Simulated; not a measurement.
# Barriers and T(E) in SiC/NbC

Aim: where the metal's Fermi level sits in the semiconductor's gap in SiC/NbC, and what the stack passes. The semiconductor is SiC zinc blende(111), undoped, with its far face capped by hydrogen, and the metal is NbC rock salt(111), with SiC wurtzite(0001) between them (whole bilayers). After relaxation the nearest pair at the metal is C–Si at 1.86 Å, along the normal. The common net has a side of 3.097 Å, which strains the semiconductor by +0.0 %, the layer between by +0.2 % and the metal by -2.7 %, against typed lattice constants near PBE's. The first steps treat the bulk crystals alone.

Main program and level: unnamed code; PBE DFT, plane waves, PAW files, in the first sound run; inputs show where later runs differ.

### 1. The structure

It takes space group F-43m (No. 216, cubic). The conventional cell has a = 4.380 Å, b = 4.380 Å, c = 4.380 Å, α = 90.00°, β = 90.00°, γ = 90.00°. Si has 4 C at 1.90 Å nearest. C has 4 Si at 1.90 Å nearest. Farther neighbours are not listed.

Structure file:

```cif
data_structure
_symmetry_space_group_name_H-M 'F-43m'
_symmetry_Int_Tables_number 216
_cell_length_a 4.3799
_cell_length_b 4.3799
_cell_length_c 4.3799
_cell_angle_alpha 90.000
_cell_angle_beta 90.000
_cell_angle_gamma 90.000
_cell_volume 84.02
loop_
_atom_site_label
_atom_site_type_symbol
_atom_site_symmetry_multiplicity
_atom_site_Wyckoff_symbol
_atom_site_fract_x
_atom_site_fract_y
_atom_site_fract_z
_atom_site_occupancy
Si1 Si 4 a 0.00000 0.00000 0.00000 1
C1 C 4 c 0.25000 0.25000 0.25000 1
```

### 2. The strained electrode, electrode SiC zinc blende(111)

The electrode is held to the junction's net and relaxed along the normal; its spacing is used for the ideal lead layers.

File input.yaml:

```yaml
crystal:
  lattice:
    - [3.097, 0.0, 0.0]
    - [-1.5485, 2.6820806755, 0.0]
    - [0.0, 0.0, 7.5866014998]
  atoms:
    - { symbol: Si, position: [0.0, 0.0, 0.0] }
    - { symbol: C, position: [0.0, 0.0, 0.25] }
    - { symbol: Si, position: [0.3333333333, 0.6666666667, 0.3333333333] }
    - { symbol: C, position: [0.3333333333, 0.6666666667, 0.5833333333] }
    - { symbol: Si, position: [0.6666666667, 0.3333333333, 0.6666666667] }
    - { symbol: C, position: [0.6666666667, 0.3333333333, 0.9166666667] }
kpoints:
  mp_grid: { grid: [12, 12, 4] }
scf:
  occupations: { method: fermi_dirac, width: 0.1 }
  max_iter: 150
hamiltonian:
  xc: pbe
relax:
  f_tol: 0.01
  max_steps: 40
  cell: { fix: [a, b, angles] }
```

Started as:

```console
> dft run input.yaml --threads 4 --pin off --max-ram 16384MiB --backend cpu --events-out ev --progress --plain --runs-dir out
```

Numbers of over 12 decimals in the logs are rounded to 6 here.

The log of the run:

```text
Engine: dft, aarch64-unknown-linux-gnu
Pseudopotentials: kind: paw
Pseudopotential: Si, paw, valence charge 4, recommended cutoff 420 eV (normal), Si.paw
Pseudopotential: C, paw, valence charge 4, recommended cutoff 420 eV (normal), C.paw
Functional definition: PBE
  parameter kappa = 0.804
  parameter beta = 0.066725
  exchange = pbe_x(kappa = kappa, mu = beta*pi^2/3)
  correlation = pbe_c(beta = beta)
Crystal: 6 atoms, lattice volume = 63.017 Å³
Basis set: ecut = 420 eV, 1225 PW (Γ), exchange–correlation on 48×48×108 points (8 copies of the dense FFT grid, shifted against one another)
Bands: 18, of which v1, the nominal top of the filled ones, is band 12 counted from 1 (11 counted from 0)
Symmetry: 18 space group operations
Space group: R3m (ITA 160), of the structure as read, at distance tolerance 4.0e-5 Å
k-points: 69 of 576 (time reversal used)
Non-local potential: Si, projectors of the file, l = 0: 2, l = 1: 2, l = 2: 2
Non-local potential: C, projectors of the file, l = 0: 2, l = 1: 2, l = 2: 1
PAW form: soft (Blöchl's): semilocal exchange-correlation on the pseudo side does not see the compensation charge
PAW one-centre angular grid: Si, 110 points (default); XC on 64 Gauss nodes
PAW one-centre angular grid: C, 110 points (default); XC on 64 Gauss nodes
Initial density: superposition of atomic densities (neutral atoms: chi_scale 0, normalization atom), corrected by the library's trained network
Initial wavefunctions: pseudopotential atomic-orbital guess
Functional: x = pbe(κ = 0.804, μ = 0.219515), c = pbe(β = 0.066725)
SCF iter   1: F=—  HF=-2661.480583 eV  |F-HF|=—  |Δ(HF+E_count)|=         —  Δρ=2.38e-3  dr2=3.80e-3  ethr=1.77e-3  ⟨swp⟩=5.7  Hψ=7146  notcnv=0
preconditioner: auto → none  [insulator: Δε(μ)=1.348 eV  Ē_g=11.854 eV  σ=0.100 eV  W_gap=1.00  n_scr=4 (ndim 8)  ℏωp=22.9 eV  f_vac=0.000  D(μ)=0.00/eV (n_scr^D=0)  ε∞_Penn≈4.7]
SCF iter   2: F=—  HF=-2661.480514 eV  |F-HF|=—  |Δ(HF+E_count)|=   6.86e-5  Δρ=5.54e-4  dr2=5.85e-5  ethr=1.58e-5  ⟨swp⟩=2.3  Hψ=2590  notcnv=0
SCF iter   3: F=—  HF=-2661.480679 eV  |F-HF|=—  |Δ(HF+E_count)|=   1.65e-4  Δρ=2.58e-4  dr2=1.20e-5  ethr=2.44e-7  ⟨swp⟩=2.8  Hψ=1980  notcnv=0
iter 4 did not close the SCF: its close was put off for the readings that it lacked (scf_convergence_deferred on its scf_iter line)
SCF iter   4: F=-2661.480725 eV  HF=-2661.480725 eV  |F-HF|=1.88e-7  |Δ(HF+E_count)|=   4.61e-5  Δρ=1.36e-5  dr2=5.17e-8  ethr=5.01e-8  ⟨swp⟩=2.0  Hψ=1946  notcnv=0
iter 5 did not close the SCF: its close was put off for the readings that it lacked (scf_convergence_deferred on its scf_iter line)
SCF iter   5: F=-2661.480725 eV  HF=-2661.480725 eV  |F-HF|=7.41e-10  |Δ(HF+E_count)|=   2.12e-7  Δρ=1.49e-6  dr2=9.24e-10  ethr=2.16e-10  ⟨swp⟩=2.0  Hψ=1968  notcnv=0
SCF iter   6: F=-2661.480725 eV  HF=-2661.480725 eV  |F-HF|=3.09e-11  |Δ(HF+E_count)|=  8.72e-10  Δρ=2.40e-7  dr2=2.16e-11  ethr=3.85e-12  ⟨swp⟩=1.4  Hψ=3467  notcnv=0
SCF 1 converged in 6 iterations: F = -2661.480725 eV  dr2 = 2.16e-11
  greatest PAW one-centre occupation: 0.643 electrons in one spin orbital (limit 2), on the C atom at site 5 (counted from 0), in its partial waves of l = 0
relax step   1: F+E_penalty+E_count = -2661.48072521 eV  Δ(F+E_penalty+E_count) = +0.000e0 eV  max|allowed force component| = 6.019e-4 eV/Å  Δτ_max = 0.0000 Å  P = -0.028 GPa  Ω = 63.017 Å³  fix = [a, b, alpha, beta, gamma]  reactions: a -0.015, b -0.015 GPa  (6 SCF iters, dr2 threshold 1.00e-7 eV, accepted)
Crystal: 6 atoms, lattice volume = 63.013 Å³
Initial density: handed on by an earlier stage of this run
Initial wavefunctions: those handed on with the density
iter 1 solved again at ethr=1.37e-9 eV; its pass at ethr=3.10e-3 eV (dr2=3.29e-7 eV) is discarded
SCF iter   1: F=—  HF=-2661.480711 eV  |F-HF|=—  |Δ(HF+E_count)|=         —  Δρ=2.20e-5  dr2=3.34e-7  ethr=1.37e-9  ⟨swp⟩=2.7  Hψ=6870  notcnv=0
preconditioner: auto → none  [insulator: Δε(μ)=1.373 eV  Ē_g=11.864 eV  σ=0.100 eV  W_gap=1.00  n_scr=4 (ndim 8)  ℏωp=22.9 eV  f_vac=0.000  D(μ)=0.00/eV (n_scr^D=0)  ε∞_Penn≈4.7]
SCF iter   2: F=—  HF=-2661.480735 eV  |F-HF|=—  |Δ(HF+E_count)|=   2.39e-5  Δρ=5.92e-6  dr2=1.72e-8  ethr=1.37e-9  ⟨swp⟩=2.0  Hψ=2070  notcnv=0
iter 3 did not close the SCF: its close was put off for the readings that it lacked (scf_convergence_deferred on its scf_iter line)
SCF iter   3: F=-2661.480735 eV  HF=-2661.480735 eV  |F-HF|=8.64e-11  |Δ(HF+E_count)|=   4.45e-9  Δρ=1.91e-6  dr2=1.30e-9  ethr=7.19e-11  ⟨swp⟩=2.1  Hψ=2054  notcnv=0
iter 4 did not close the SCF: its close was put off for the readings that it lacked (scf_convergence_deferred on its scf_iter line)
SCF iter   4: F=-2661.480735 eV  HF=-2661.480735 eV  |F-HF|=1.64e-11  |Δ(HF+E_count)|=  2.50e-11  Δρ=3.09e-7  dr2=2.37e-11  ethr=5.40e-12  ⟨swp⟩=2.0  Hψ=2072  notcnv=0
iter 5 did not close the SCF: its close was put off for the readings that it lacked (scf_convergence_deferred on its scf_iter line)
SCF iter   5: F=-2661.480735 eV  HF=-2661.480735 eV  |F-HF|=9.09e-13  |Δ(HF+E_count)|=  1.86e-11  Δρ=2.91e-8  dr2=3.26e-13  ethr=1.00e-12  ⟨swp⟩=1.0  Hψ=1242  notcnv=0
iter 6 did not close the SCF: its close was put off for the readings that it lacked (scf_convergence_deferred on its scf_iter line)
SCF iter   6: F=-2661.480735 eV  HF=-2661.480735 eV  |F-HF|=4.55e-13  |Δ(HF+E_count)|=  4.55e-13  Δρ=5.73e-9  dr2=1.10e-14  ethr=1.00e-12  ⟨swp⟩=1.0  Hψ=1242  notcnv=0
SCF iter   7: F=-2661.480735 eV  HF=-2661.480735 eV  |F-HF|=0.00e0  |Δ(HF+E_count)|=  1.36e-12  Δρ=1.24e-9  dr2=7.56e-16  ethr=1.00e-12  ⟨swp⟩=1.0  Hψ=2760  notcnv=0
SCF 2 converged in 7 iterations: F = -2661.480735 eV  dr2 = 7.56e-16
relax step   2: F+E_penalty+E_count = -2661.48073472 eV  Δ(F+E_penalty+E_count) = -9.504e-6 eV  max|allowed force component| = 1.022e-3 eV/Å  Δτ_max = 0.0000 Å  P = -0.011 GPa  Ω = 63.013 Å³  energy of the carried Pulay correction = +8.637e-6 eV  fix = [a, b, alpha, beta, gamma]  reactions: a -0.010, b -0.010 GPa  (7 SCF iters, dr2 threshold 7.10e-9 eV, accepted)
Initial wavefunctions: pseudopotential atomic-orbital guess (no wavefunctions were taken with the density)
iter 1 solved again at ethr=7.88e-8 eV; its pass at ethr=3.10e-3 eV (dr2=1.89e-5 eV) is discarded
SCF iter   1: F=—  HF=-2661.480711 eV  |F-HF|=—  |Δ(HF+E_count)|=         —  Δρ=4.10e-6  dr2=4.73e-9  ethr=7.88e-8  ⟨swp⟩=3.0  Hψ=10492  notcnv=0
eigensolver tolerance schedule: the retry pair's looser diagonalisation over-reported the residual by 3996.91 of it (diagonalisation noise at 0.11 of the residual, at the tolerance the schedule requests for it); recorded, not acted on — ethr = c·dr2/N_el stays at c = 1.0e-1
SCF iter   2: F=—  HF=-2661.480735 eV  |F-HF|=—  |Δ(HF+E_count)|=   2.40e-5  Δρ=2.24e-6  dr2=1.79e-9  ethr=1.97e-11  ⟨swp⟩=3.0  Hψ=2815  notcnv=0
SCF iter   3: F=—  HF=-2661.480735 eV  |F-HF|=—  |Δ(HF+E_count)|=  2.13e-10  Δρ=1.44e-6  dr2=6.54e-10  ethr=7.44e-12  ⟨swp⟩=1.0  Hψ=1242  notcnv=0
SCF iter   4: F=—  HF=-2661.480735 eV  |F-HF|=—  |Δ(HF+E_count)|=  4.27e-11  Δρ=9.20e-7  dr2=2.44e-10  ethr=2.73e-12  ⟨swp⟩=1.0  Hψ=1242  notcnv=0
SCF iter   5: F=—  HF=-2661.480735 eV  |F-HF|=—  |Δ(HF+E_count)|=  1.82e-12  Δρ=7.00e-7  dr2=1.37e-10  ethr=1.02e-12  ⟨swp⟩=1.0  Hψ=1242  notcnv=0
SCF iter   6: F=—  HF=-2661.480735 eV  |F-HF|=—  |Δ(HF+E_count)|=  9.09e-13  Δρ=5.39e-7  dr2=8.16e-11  ethr=1.00e-12  ⟨swp⟩=1.0  Hψ=1242  notcnv=0
iter 7 did not close the SCF: its close was put off for the readings that it lacked (scf_convergence_deferred on its scf_iter line)
SCF iter   7: F=-2661.480735 eV  HF=-2661.480735 eV  |F-HF|=1.82e-12  |Δ(HF+E_count)|=  9.09e-13  Δρ=2.86e-7  dr2=2.31e-11  ethr=1.00e-12  ⟨swp⟩=1.0  Hψ=1242  notcnv=0
iter 8 did not close the SCF: its close was put off for the readings that it lacked (scf_convergence_deferred on its scf_iter line)
SCF iter   8: F=-2661.480735 eV  HF=-2661.480735 eV  |F-HF|=4.55e-13  |Δ(HF+E_count)|=  9.09e-13  Δρ=1.04e-7  dr2=3.04e-12  ethr=1.00e-12  ⟨swp⟩=1.0  Hψ=1242  notcnv=0
iter 9 did not close the SCF: its close was put off for the readings that it lacked (scf_convergence_deferred on its scf_iter line)
SCF iter   9: F=-2661.480735 eV  HF=-2661.480735 eV  |F-HF|=4.55e-13  |Δ(HF+E_count)|=  9.09e-13  Δρ=3.64e-8  dr2=3.63e-13  ethr=1.00e-12  ⟨swp⟩=1.0  Hψ=1242  notcnv=0
iter 10 did not close the SCF: its close was put off for the readings that it lacked (scf_convergence_deferred on its scf_iter line)
SCF iter  10: F=-2661.480735 eV  HF=-2661.480735 eV  |F-HF|=1.36e-12  |Δ(HF+E_count)|=  4.55e-13  Δρ=3.81e-10  dr2=8.67e-17  ethr=1.00e-12  ⟨swp⟩=1.0  Hψ=1242  notcnv=0
SCF iter  11: F=-2661.480735 eV  HF=-2661.480735 eV  |F-HF|=9.09e-13  |Δ(HF+E_count)|=  9.09e-13  Δρ=4.02e-10  dr2=8.26e-17  ethr=1.00e-12  ⟨swp⟩=1.0  Hψ=2766  notcnv=0
SCF 3 converged in 11 iterations: F = -2661.480735 eV  dr2 = 8.26e-17
relax step   3: F+E_penalty+E_count = -2661.48073472 eV  Δ(F+E_penalty+E_count) = +2.274e-12 eV  max|allowed force component| = 1.022e-3 eV/Å  Δτ_max = 0.0000 Å  P = -0.012 GPa  Ω = 63.013 Å³  fix = [a, b, alpha, beta, gamma]  reactions: a -0.011, b -0.011 GPa  stress off target by 1.37e-2 GPa on what of the cell is left free  SCF on the basis re-selected at this cell (its energy is not comparable with the rows above)  (11 SCF iters)
basis re-selected at this cell: Δ(F+E_penalty+E_count) = +2.274e-12 eV, ΔP = -0.000 GPa vs the last step (what re-selecting the basis moved, of the pressure what is left beyond the Pulay correction that the steps carried, after the strain that the cell walked since its last selection, with what the two solves' SCF thresholds leave and, on support functions, any second-order correction that the steps lacked; it is no  [...]
SCF converged after 11 iterations
Free energy (F): -2661.480735 eV
Harris-Foulkes:  -2661.480735 eV  (|F-HF|=9.09e-13)
Internal energy: -2661.480680 eV  (E = F + TS)
E sigma→0 (E₀):  -2661.480708 eV
Entropy (-TS):   -0.000054 eV (-0.009 meV/atom)
Fermi energy:    10.071551 eV
--- Per-component energies (eV) ---
  E_band       = 82.509951
  E_kinetic    = 404.742827
  E_local      = -315.956988  (includes V_loc(G=0)·N_el)
  E_nonlocal   = 154.990211
  E_hartree    = 96.611039
  E_xc         = -315.708293
  E_vxc        = -327.066085  (∫ρ·V_xc dr)
  E_paw        = -1836.062422  (= ΣΔE_a)
  E_vpaw       = -27.422126  (= ΣTr[D̂ρ^β])
  E_aug_tail   = 0.000034  (compensation charges beyond the density's cutoff)
  E_ewald      = -850.097088
  E_smearing   = -0.000054  (= −TS)
  E_closure    = 0.000000  (closes the sum)
  Σ components = -2661.480735   (vs F -2661.480735, Δ=0.00e0)
--- Forces (eV/Å), atoms counted from 1 ---
  atom   1  Si    -0.00000000     0.00000000     0.00102225
  atom   2  C      0.00000000    -0.00000000    -0.00102214
  atom   3  Si    -0.00000000     0.00000000     0.00102225
  atom   4  C      0.00000000    -0.00000000    -0.00102214
  atom   5  Si    -0.00000000     0.00000000     0.00102225
  atom   6  C      0.00000000    -0.00000000    -0.00102214
  max |Σ_I F_I| component: 3.54e-7 eV/Å
--- Stress (GPa, compression-positive) ---
       -0.010601       0.000000      -0.000000
        0.000000      -0.010601      -0.000000
       -0.000000      -0.000000      -0.013740
  P = ⅓ Tr σ = -0.0116 GPa (-0.116 kbar)
--- Relaxed structure (2 steps of the walk, 2 accepted, 1 SCFs on fresh bases) ---
  F+E_penalty+E_count = -2661.48073472 eV   max|allowed force component| = 1.022e-3 eV/Å   (the final SCF, on the basis selected at the relaxed cell)
  cell:  # Å, volume = 63.0125 Å³
    - [3.097000, 0, 0]
    - [-1.548500, 2.682081, 0]
    - [0, 0, 7.586017]
  atoms:
    - { symbol: Si, position: [0, 0, -3.873759538431512e-6] }
    - { symbol: C, position: [0, 0, 0.250004] }
    - { symbol: Si, position: [0.333333, 0.666667, 0.333329] }
    - { symbol: C, position: [0.333333, 0.666667, 0.583337] }
    - { symbol: Si, position: [0.666667, 0.333333, 0.666663] }
    - { symbol: C, position: [0.666667, 0.333333, 0.916671] }
```

It took 5.4 s on 4 threads of Arm Neoverse V2, shared host; peak memory 0.42 GiB; 19 s of CPU time.

Little changed from the start: no atom moved by 0.005 Å and no cell edge by 0.1 %.

This step gave:

```yaml
free_energy: -2661.4807 eV
fermi_energy: 10.07 eV
pressure: -0.01165 GPa
```

### 3. The strained electrode, electrode NbC rock salt(111)

System of this step: NbC. It takes space group R-3m (No. 166, trigonal). Conventional cell: a = 3.097 Å, b = 3.097 Å, c = 7.940 Å, α = 90.00°, β = 90.00°, γ = 120.00°. Nb has 6 C at 2.22 Å nearest. Nearest to C lie 6 Nb at 2.22 Å. Farther neighbours are not listed.

The electrode is held to the junction's net and relaxed along the normal; its spacing is used for the ideal lead layers.

input.yaml, the sections that differ from step 2:

```yaml
crystal:
  lattice:
    - [3.097, 0.0, 0.0]
    - [-1.5485, 2.6820806755, 0.0]
    - [0.0, 0.0, 7.9399398645]
  atoms:
    - { symbol: Nb, position: [0.0, 0.0, 0.0] }
    - { symbol: C, position: [0.3333333333, 0.6666666667, 0.1666666667] }
    - { symbol: Nb, position: [0.6666666667, 0.3333333333, 0.3333333333] }
    - { symbol: C, position: [0.0, 0.0, 0.5] }
    - { symbol: Nb, position: [0.3333333333, 0.6666666667, 0.6666666667] }
    - { symbol: C, position: [0.6666666667, 0.3333333333, 0.8333333333] }
# kpoints, scf, hamiltonian, relax: as in step 2
```

The log of the run:

```text
[...]
Crystal: 6 atoms, lattice volume = 65.952 Å³
Basis set: ecut = 420 eV, 1263 PW (Γ), exchange–correlation on 48×48×108 points (8 copies of the dense FFT grid, shifted against one another)
Bands: 32, of which v1, the nominal top of the filled ones, is band 26 counted from 1 (25 counted from 0)
Symmetry: 36 space group operations
[...]
k-points: 69 of 576
[...]
SCF iter   1: F=—  HF=-14412.838147 eV  |F-HF|=—  |Δ(HF+E_count)|=         —  Δρ=3.90e-3  dr2=1.23e-2  ethr=1.77e-3  ⟨swp⟩=5.0  Hψ=8850  notcnv=0
[...]
SCF iter   6: F=-14412.834912 eV  HF=-14412.834912 eV  |F-HF|=8.48e-10  |Δ(HF+E_count)|=   1.36e-8  Δρ=1.98e-6  dr2=2.55e-9  ethr=9.54e-11  ⟨swp⟩=1.8  Hψ=6944  notcnv=0
SCF 1 converged in 6 iterations: F = -14412.834912 eV  dr2 = 2.55e-9
[...]
relax step   1: F+E_penalty+E_count = -14412.83491210 eV  Δ(F+E_penalty+E_count) = +0.000e0 eV  max|allowed force component| = 3.812e-26 eV/Å  Δτ_max = 0.0000 Å  P = +8.311 GPa  Ω = 65.952 Å³  fix = [a, b, alpha, beta, gamma]  reactions: a +13.860, b +13.860 GPa  (6 SCF iters, dr2 threshold 1.00e-7 eV, accepted)
Crystal: 6 atoms, lattice volume = 65.355 Å³
[...]
SCF iter   5: F=-14412.836584 eV  HF=-14412.836584 eV  |F-HF|=1.21e-9  |Δ(HF+E_count)|=   7.94e-8  Δρ=4.93e-6  dr2=1.20e-8  ethr=1.18e-9  ⟨swp⟩=4.0  Hψ=6415  notcnv=0
SCF 2 converged in 5 iterations: F = -14412.836584 eV  dr2 = 1.20e-8
relax step   2: F+E_penalty+E_count = -14412.83658407 eV  Δ(F+E_penalty+E_count) = -1.672e-3 eV  max|allowed force component| = 2.914e-26 eV/Å  Δτ_max = 0.0000 Å  P = +11.385 GPa  Ω = 65.355 Å³  energy of the carried Pulay correction = +9.003e-4 eV  fix = [a, b, alpha, beta, gamma]  reactions: a +15.874, b +15.874 GPa  (5 SCF iters, dr2 threshold 6.00e-7 eV, accepted)
Crystal: 6 atoms, lattice volume = 65.632 Å³
[...]
SCF iter   4: F=-14412.838216 eV  HF=-14412.838216 eV  |F-HF|=6.43e-9  |Δ(HF+E_count)|=   5.07e-7  Δρ=1.65e-5  dr2=1.11e-7  ethr=1.18e-9  ⟨swp⟩=2.9  Hψ=9051  notcnv=0
SCF 3 converged in 4 iterations: F = -14412.838216 eV  dr2 = 1.11e-7
relax step   3: F+E_penalty+E_count = -14412.83821589 eV  Δ(F+E_penalty+E_count) = -1.632e-3 eV  max|allowed force component| = 2.541e-26 eV/Å  Δτ_max = 0.0000 Å  P = +9.942 GPa  Ω = 65.632 Å³  energy of the carried Pulay correction = +4.821e-4 eV  fix = [a, b, alpha, beta, gamma]  reactions: a +14.926, b +14.926 GPa  (4 SCF iters, dr2 threshold 6.00e-7 eV, accepted)
[...]
SCF iter   5: F=-14412.837797 eV  HF=-14412.837797 eV  |F-HF|=3.64e-12  |Δ(HF+E_count)|=  9.46e-11  Δρ=8.37e-8  dr2=2.35e-12  ethr=1.00e-12  ⟨swp⟩=4.0  Hψ=6770  notcnv=0
SCF 4 converged in 5 iterations: F = -14412.837797 eV  dr2 = 2.35e-12
relax step   4: F+E_penalty+E_count = -14412.83779693 eV  Δ(F+E_penalty+E_count) = +4.190e-4 eV  max|allowed force component| = 1.707e-26 eV/Å  Δτ_max = 0.0000 Å  P = +9.934 GPa  Ω = 65.632 Å³  fix = [a, b, alpha, beta, gamma]  reactions: a +14.922, b +14.922 GPa  stress off target by 3.99e-2 GPa on what of the cell is left free  SCF on the basis re-selected at this cell (its energy is not comparable with the rows above)  (5 SCF iters)
[...]
SCF converged after 5 iterations
Free energy (F): -14412.837797 eV
[...]
Internal energy: -14412.762221 eV  (E = F + TS)
E sigma→0 (E₀):  -14412.800009 eV
Entropy (-TS):   -0.075576 eV (-12.596 meV/atom)
Fermi energy:    19.227846 eV
[...]
--- Stress (GPa, compression-positive) ---
       14.921554       0.000000       0.000000
       -0.000000      14.921554      -0.000000
        0.000000      -0.000000      -0.039856
  P = ⅓ Tr σ = 9.9344 GPa (99.344 kbar)
--- Relaxed structure (3 steps of the walk, 3 accepted, 1 SCFs on fresh bases) ---
[...]
cell:  # Å, volume = 65.6319 Å³
    - [3.097000, 0, 0]
    - [-1.548500, 2.682081, 0]
    - [0, 0, 7.901368]
  atoms:
    - { symbol: Nb, position: [0, 0, 0] }
    - { symbol: C, position: [0.333333, 0.666667, 0.166667] }
    - { symbol: Nb, position: [0.666667, 0.333333, 0.333333] }
    - { symbol: C, position: [0, 0, 0.500000] }
    - { symbol: Nb, position: [0.333333, 0.666667, 0.666667] }
    - { symbol: C, position: [0.666667, 0.333333, 0.833333] }
```

Wall time 5.7 s (4 threads); peak memory 0.44 GiB.

Step by step:

| step | energy less that of the first step (eV) | largest force component (eV/Å) | pressure (GPa) | volume (Å³) |
| --- | --- | --- | --- | --- |
| 1 | 0.0000 | 0.0000 | 8.31 | 65.95 |
| 2 | -0.0017 | 0.0000 | 11.38 | 65.36 |
| 3 | -0.0033 | 0.0000 | 9.94 | 65.63 |
| 4* | -0.0029 | 0.0000 | 9.93 | 65.63 |

Relaxation steps marked * repeat the geometry before them on a plane-wave basis chosen anew for their cell, so energy and pressure can jump there.

Forces are held to the 36 operations that the run works with; a distortion that breaks them can't arise in this run.

| conventional cell, symmetrised | before | after | change |
| --- | --- | --- | --- |
| a (Å) | 3.097 | 3.097 | -0.0 % |
| b (Å) | 3.097 | 3.097 | -0.0 % |
| c (Å) | 7.940 | 7.901 | -0.5 % |
| volume (Å³/atom) | 10.99 | 10.94 | -0.5 % |

The relaxed structure:

```xyz
6
Lattice="3.0970 0.0000 0.0000 -1.5485 2.6821 0.0000 0.0000 0.0000 7.9014" Properties=species:S:1:pos:R:3 pbc="T T T"
Nb    0.0000    0.0000    0.0000
C     0.0000    1.7881    1.3169
Nb    1.5485    0.8940    2.6338
C     0.0000    0.0000    3.9507
Nb    0.0000    1.7881    5.2676
C     1.5485    0.8940    6.5845
```

This step gave:

```
free energy  : -14412.8378 eV
Fermi energy : 19.23 eV
pressure     : 9.934 GPa
```

[end of part 1 of 5]

[Logs are printed without paths, hosts, clocks, repeated set-up lines and the standing remarks that a program may print on its own settings, such as how far it seeks lower states.]

[Hosts, paths, dates, database ids (printed as entryN), source tags and the programs' standing remarks are cut or masked in the printed files.]
